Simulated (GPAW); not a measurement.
# Janus HfSO monolayer: the scripts behind a bonding study

Short scripts, each with its output. The sheet lies in the middle of a cell with vacuum above and below.

### 1. Relax the structure

```text
cell
1.0
     3.640000000    0.000000000    0.000000000
    -1.820000000    3.152332470    0.000000000
     0.000000000   -0.000000000   12.100000000
Hf S O
1 1 1
Direct
0.000000000 0.000000000 0.500000000
0.666666667 0.333333333 0.619834711
0.333333333 0.666666667 0.380165289
```

```python
from ase.constraints import FixSymmetry
from ase.filters import FrechetCellFilter
from ase.io import read, write
from ase.optimize import BFGS
from ase.parallel import parprint
from gpaw import GPAW, PW, FermiDirac

atoms = read("start.vasp")
atoms.set_constraint(FixSymmetry(atoms))
atoms.calc = GPAW(mode=PW(750), xc="PBE", kpts={"size": (7, 7, 1), "gamma": True},
                 occupations=FermiDirac(0.05), maxiter=160, symmetry={"tolerance": 1e-5}, txt="relax.txt")
BFGS(FrechetCellFilter(atoms, mask=[1, 1, 0, 0, 0, 1]), maxstep=0.15).run(fmax=0.02, steps=35)
parprint("cell  %.4f %.4f %.4f  %.2f %.2f %.2f" % tuple(atoms.cell.cellpar()))
parprint("volume %.3f A^3, largest force %.3f eV/A, largest stress %.2f GPa" % (atoms.get_volume(), abs(atoms.get_forces()).max(), 160.218 * abs(atoms.get_stress()[[0, 1, 5]]).max()))
atoms.set_constraint()
write("relaxed.vasp", atoms, direct=True)
```

```console
$ OMP_NUM_THREADS=1 mpirun -n 4 gpaw python run.py > gpaw.log
```

```text
      Step        Energy          fmax
BFGS:    0      -21.546878        4.968365
BFGS:    1      -22.289700        4.433985
BFGS:    2      -23.450096        2.436370
BFGS:    3      -23.782768        1.834602
BFGS:    4      -23.839777        0.856883
BFGS:    5      -23.865501        0.291280
BFGS:    6      -23.869785        0.050904
BFGS:    7      -23.869853        0.011811
cell  3.4170 3.4170 12.1000  90.00 90.00 120.00
volume 122.351 A^3, largest force 0.012 eV/A, largest stress 0.04 GPa
```

Time: 1.9 min on 4 cores of Arm Neoverse N1 (shared host), peak memory 1.1 GiB.

### 2. Build the all-electron density and subtract free atoms

```text
cell
1.0
     3.417010242    0.000000000    0.000000000
    -1.708505121    2.959217675    0.000000000
     0.000000000    0.000000000   12.100000000
Hf S O
1 1 1
Direct
0.000000000 0.000000000 0.479453834
0.666666667 0.333333333 0.610792292
0.333333333 0.666666667 0.409755876
```

```python
import numpy as np
from ase.io import read
from ase.units import Bohr
from gpaw import GPAW, PW, FermiDirac
from gpaw.calculator import GPAW as OldGPAW
from gpaw.mpi import serial_comm, world
from scipy.special import erfc
from scipy.spatial import cKDTree

atoms = read("cell.vasp")
atoms.calc = GPAW(mode=PW(600), xc="PBE", kpts={"size": (9, 9, 1), "gamma": True},
                 occupations=FermiDirac(0.05), maxiter=160, symmetry={"tolerance": 1e-5}, txt="scf.txt")
atoms.get_potential_energy()
rho = atoms.calc.get_all_electron_density(gridrefinement=2)
moments = atoms.get_magnetic_moments() if atoms.calc.get_number_of_spins() == 2 else np.zeros(len(atoms))
total = atoms.get_magnetic_moment() if moments.any() else 0.0
if world.rank == 0:
    free = OldGPAW(mode=PW(600), xc="PBE", txt=None, communicator=serial_comm)
    neutral = atoms.copy()
    neutral.set_initial_magnetic_moments(None)
    free.initialize(neutral)
    free.set_positions(neutral)
    drho = rho - free.get_all_electron_density(gridrefinement=2)
    # GPAW starts from confined atoms: exchange their smooth part for that of the datasets' free atoms
    h = np.stack(np.meshgrid(*[np.fft.fftfreq(n, 1 / n) for n in drho.shape], indexing="ij"), -1)
    gabs = np.linalg.norm(h @ atoms.cell.reciprocal(), axis=-1)
    tails = np.fft.fftn(free.get_pseudo_density(gridrefinement=2))
    g, form, v0 = np.linspace(0, gabs.max(), 1500), {}, 0
    for e in set(atoms.symbols):
        idx = atoms.symbols.search(e)
        d = free.setups[idx[0]].data
        r, w = d.rgd.r_g * Bohr, d.rgd.r_g**2 * d.rgd.dr_g
        j0 = np.sinc(2 * g[:, None] * r)
        smooth = sum(f * p**2 for f, p in zip(d.f_j, d.phit_jg)) + np.sqrt(4 * np.pi) * d.nct_g
        full = sum(f * p**2 for f, p in zip(d.f_j, d.phi_jg)) + np.sqrt(4 * np.pi) * d.nc_g
        phase = sum(np.exp(-2j * np.pi * h @ s) for s in atoms.get_scaled_positions()[idx])
        tails -= np.interp(gabs, g, j0 @ (smooth * w)) * phase * drho.size / atoms.get_volume()
        form[e] = j0 @ (full * w)
        v0 += 2 * np.pi / 3 * 14.3996 * (full * w * r**2).sum() * len(idx)  # V A^3
    tails *= 0.5 * erfc((gabs - 1.8) / 0.25)  # the tails differ at long wavelengths alone
    drho += np.fft.ifftn(tails).real  # crystal minus superposed spherical free atoms
    np.save("drho.npy", drho)
    dv = atoms.get_volume() / drho.size
    print("grid", drho.shape, " electrons %.3f" % (rho.sum() * dv), " moved by bonding %.3f e" % (abs(drho).sum() * dv / 2))
    pts = np.indices(drho.shape).reshape(3, -1).T / drho.shape @ atoms.cell
    shifts = (np.indices((3, 3, 3)).reshape(3, -1).T - 1) @ atoms.cell
    images = (atoms.positions[None] + shifts[:, None]).reshape(-1, 3)
    dist, idx = cKDTree(images).query(pts, k=4)
    out = drho.ravel()[dist[:, 0] > 0.5]
    print("deformation density beyond 0.5 A of the nuclei: max %.3f, min %.3f e/A^3" % (out.max(), out.min()))
    tie = dist < dist[:, :1] + 1e-4
    q = -np.bincount((idx % len(atoms))[tie], (drho.ravel()[:, None] / tie.sum(1, keepdims=True) * tie)[tie], len(atoms)) * dv
    print("atom        x       y       z   Voronoi charge  moment")
    for a, s, c, m in zip(atoms, atoms.get_scaled_positions(), q, moments):
        print("%-2s%-3d %7.4f %7.4f %7.4f %10.3f %10.2f" % (a.symbol, a.index + 1, *s, c, m))
    np.savez("free.npz", g=g, **form)
    print("mean inner potential of superposed free atoms %.3f V" % (v0 / atoms.get_volume()))
    print("total magnetic moment %.3f muB" % total)
```

```console
$ OMP_NUM_THREADS=1 mpirun -n 4 gpaw python run.py > gpaw.log
```

```text
grid (40, 40, 140)  electrons 96.000  moved by bonding 0.909 e
deformation density beyond 0.5 A of the nuclei: max 0.218, min -0.143 e/A^3
atom        x       y       z   Voronoi charge  moment
Hf1    0.0000  0.0000  0.4795      0.508       0.00
S 2    0.6667  0.3333  0.6108     -0.237       0.00
O 3    0.3333  0.6667  0.4098     -0.271       0.00
mean inner potential of superposed free atoms 7.889 V
total magnetic moment 0.000 muB
```

Time: 17 s.

[Outputs are excerpts: Python notices, other lines and further rows are left out; steps that failed or that the build refused (PBEsol, TPSS) are not shown.]

[Logs are printed without paths, hosts, clocks, repeated set-up lines and the standing remarks that a program may print on its own settings, such as how far it seeks lower states.]
